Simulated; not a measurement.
# Simulated STM of W(110)-(2x2)-La, shortbridge site, part 2 of 2

What would an STM show on W(110)-(2x2)-La, shortbridge site at several biases?

Plane-wave DFT, PBE-D3(BJ), built-in PAW (the session's first sound run).

So far, work function, upper face (eV): step 2 (relaxing the slab, PBE D3(BJ)) 2.36; step 3 (band densities for the images, PBE D3(BJ)) 2.33; step 4 (another functional: hamiltonian.xc = "r2scan") 2.25.

## (5) Another functional: hamiltonian.xc = "lda"

This step: plane-wave DFT, LDA, built-in PAW; Tersoff-Hamann images, but for the change named below.

The geometry is kept and the functional is LDA; other changes against the main runs: but for the change named below files and no dispersion term, which doesn't act on the electrons.

input.yaml

```yaml
crystal:
  lattice:
    - [5.4732805519, 0.0, 0.0]
    - [1.8244268506, 5.1602583915, 0.0]
    - [0.0, 0.0, 27.2088599835]
  atoms:
    - { symbol: W, position: [0.0, 0.0, 0.3123982411] }
    - { symbol: W, position: [0.0, 0.5, 0.3123982411] }
    - { symbol: W, position: [0.5, 0.0, 0.3123982411] }
    - { symbol: W, position: [0.5, 0.5, 0.3123982411] }
    - { symbol: W, position: [0.25, 0.25, 0.3945206611] }
    - { symbol: W, position: [0.25, 0.75, 0.3945206611] }
    - { symbol: W, position: [0.75, 0.25, 0.3945206611] }
    - { symbol: W, position: [0.75, 0.75, 0.3945206611] }
    - { symbol: W, position: [0.0016039607, -0.0024109837, 0.476742713] }
    - { symbol: W, position: [-0.0016039607, 0.5024109837, 0.476742713] }
    - { symbol: W, position: [0.5011333963, -0.002592798, 0.4768911249] }
    - { symbol: W, position: [0.4988666037, 0.502592798, 0.4768911249] }
    - { symbol: W, position: [0.2558136795, 0.240397522, 0.5562968337] }
    - { symbol: W, position: [0.2497757764, 0.745657454, 0.5596693964] }
    - { symbol: W, position: [0.7441863205, 0.259602478, 0.5562968337] }
    - { symbol: W, position: [0.7502242236, 0.754342546, 0.5596693964] }
    - { symbol: La, position: [0.0, 0.25, 0.6474502593] }
kpoints:
  mp_grid: { grid: [12, 12, 1] }
hamiltonian:
  xc: lda
scf:
  occupations: { method: fermi_dirac, width: 0.05 }
  convergence: { dr2_threshold: 1.0e-09 }
  n_extra_bands: 33
efield:
  axis: 3
  dipole_correction: true
  ramp_position: 0.97
  ramp_width: 0.06
output:
  band_densities: [{ e_range: [-0.5, 0] }, { e_range: [0, 0.5] }]
  write_potential: true
  write_density: true
  volumetric_format: npy
```

Command:

```console
> dft run input.yaml --threads 4 --pin off --max-ram 12288MiB --backend cpu --events-out ev --progress --plain --runs-dir out
```

Elapsed: 8.2 min, on 4 threads of Arm Neoverse V1, shared host; peak memory 8.4 GiB.

This step gave:

| Property | Result |
| --- | --- |
| energy at zero smearing | -168141.4735 eV |
| work function, upper face | 2.543 eV |
| work function, lower face | 5.157 eV |
| dipole along the normal | 0.4080 e·Å |
| decay constant at -0.5 V | 0.8163 Å⁻¹ |
| decay constant at +0.5 V | 0.7380 Å⁻¹ |
| step between the vacuum levels | -2.614 eV |

The work function comes to 2.54 eV, +0.22 eV from the first level.

## (6) Varying the input

This step: plane-wave DFT, PBE-D3(BJ), built-in PAW; Tersoff-Hamann images.

A run with a changed input: it repeats the earlier run that gave the images with kpoints.mp_grid.grid from [12, 12, 1] to [3, 3, 1]; its output block differs too.

Changes to input.yaml since step 5:

```diff
@@ -24,5 +24,6 @@
 kpoints:
-  mp_grid: { grid: [12, 12, 1] }
+  mp_grid: { grid: [3, 3, 1] }
 hamiltonian:
-  xc: lda
+  xc: pbe
+  dispersion: d3bj
 scf:
```

The job ended after 36 s (4 threads; peak memory 2.5 GiB).

| quantity | this run | earlier run | difference |
| --- | --- | --- | --- |
| work function, upper face (eV) | 2.268 | 2.325 | -0.057 |
| work function, lower face (eV) | 4.896 | 4.893 | 0.0024 |
| dipole along the normal (e·Å) | 0.4101 | 0.4008 | 0.0093 |
| decay constant at -0.5 V (Å⁻¹) | 0.7991 | 0.7679 | 0.031 |
| decay constant at +0.5 V (Å⁻¹) | 0.6497 | 0.6918 | -0.042 |

What moves beyond 0.01 in its unit (for the dipole 0.5 % and 5e-5 e·Å): work function, upper face (-0.0569 eV), dipole along the normal (+0.00926 e·Å), decay constant at +0.5 V (-0.0422 Å⁻¹) and decay constant at -0.5 V (+0.0313 Å⁻¹).

The change shows in the results, which are not taken further.

## (7) A changed input: basis.xc_grid = 2

Another changed input: it repeats the earlier run that gave the images with basis.xc_grid to 2; its output block differs too.

Changes to input.yaml since step 6:

```diff
@@ -24,3 +24,3 @@
 kpoints:
-  mp_grid: { grid: [3, 3, 1] }
+  mp_grid: { grid: [12, 12, 1] }
 hamiltonian:
@@ -42 +42,3 @@
   volumetric_format: npy
+basis:
+  xc_grid: 2
```

Run time: 8.6 min. Hardware: 4 threads; peak memory 8.5 GiB.

This step gave:

```
energy at zero smearing        : -172405.3654 eV
work function, upper face      : 2.325 eV
work function, lower face      : 4.893 eV
dipole along the normal        : 0.4009 e·Å
decay constant at -0.5 V       : 0.7688 Å⁻¹
decay constant at +0.5 V       : 0.6929 Å⁻¹
step between the vacuum levels : -2.569 eV
```

| quantity | this run | earlier run | difference |
| --- | --- | --- | --- |
| work function, upper face (eV) | 2.325 | 2.325 | -5.8e-4 |
| work function, lower face (eV) | 4.893 | 4.893 | 1.9e-5 |
| dipole along the normal (e·Å) | 0.4009 | 0.4008 | 9.4e-5 |
| decay constant at -0.5 V (Å⁻¹) | 0.7688 | 0.7679 | 9.4e-4 |
| decay constant at +0.5 V (Å⁻¹) | 0.6929 | 0.6918 | 0.0010 |

Nothing in the table moves by 0.01 in its unit (for the dipole 0.5 % and 5e-5 e·Å).

## (8) What came out

| Item | Value |
| --- | --- |
| work function | 2.33 eV |
| filled states, sample bias -0.1 V, setpoint the mean density at 2.5 Å | corrugation 1.1 Å, highest over La |
| filled states, sample bias -0.1 V, setpoint the mean density at 4 Å | corrugation 0.42 Å, highest over La |
| filled states, sample bias -0.5 V, setpoint the mean density at 4 Å | corrugation 0.64 Å, highest over La |
| filled states, sample bias -1 V, setpoint the mean density at 2.5 Å | corrugation 1.4 Å, highest over La |
| filled states, sample bias -1 V, setpoint the mean density at 4 Å | corrugation 0.60 Å, highest over La |
| empty states, sample bias +0.1 V, setpoint the mean density at 2.5 Å | corrugation 1.3 Å, highest over La |
| empty states, sample bias +0.1 V, setpoint the mean density at 4 Å | corrugation 0.50 Å, highest over La |
| empty states, sample bias +0.5 V, setpoint the mean density at 4 Å | corrugation 0.74 Å, highest over La |
| empty states, sample bias +1 V, setpoint the mean density at 4 Å | corrugation 0.45 Å, highest over La |

**Reading.** The bright spots lie over La in the filled states and over La in the empty states, with corrugations from 0.42 to 1.4 Å. Between 3 and 5 Å the density falls as exp(−2κz) with κ from 0.58 to 0.79 Å⁻¹, so the current drops by a factor of 3.2 to 4.8 per ångström. Windows of 0.1 eV or less hold few states of the mesh, so their images are sensitive to sampling. The Tersoff-Hamann model takes an s-wave tip and leaves out forces between tip and sample. Images nearer than 3 Å are at the edge of what it can describe. The in-plane cell was held at the value typed in, not relaxed. Spin-orbit coupling is left out, which matters for the bands of elements this heavy.

[Logs are printed without paths, hosts, clocks, repeated set-up lines and the standing remarks that a program may print on its own settings, such as how far it seeks lower states.]

[Hosts, paths, dates, database ids (printed as entryN), source tags and the programs' standing remarks are cut or masked in the printed files.]
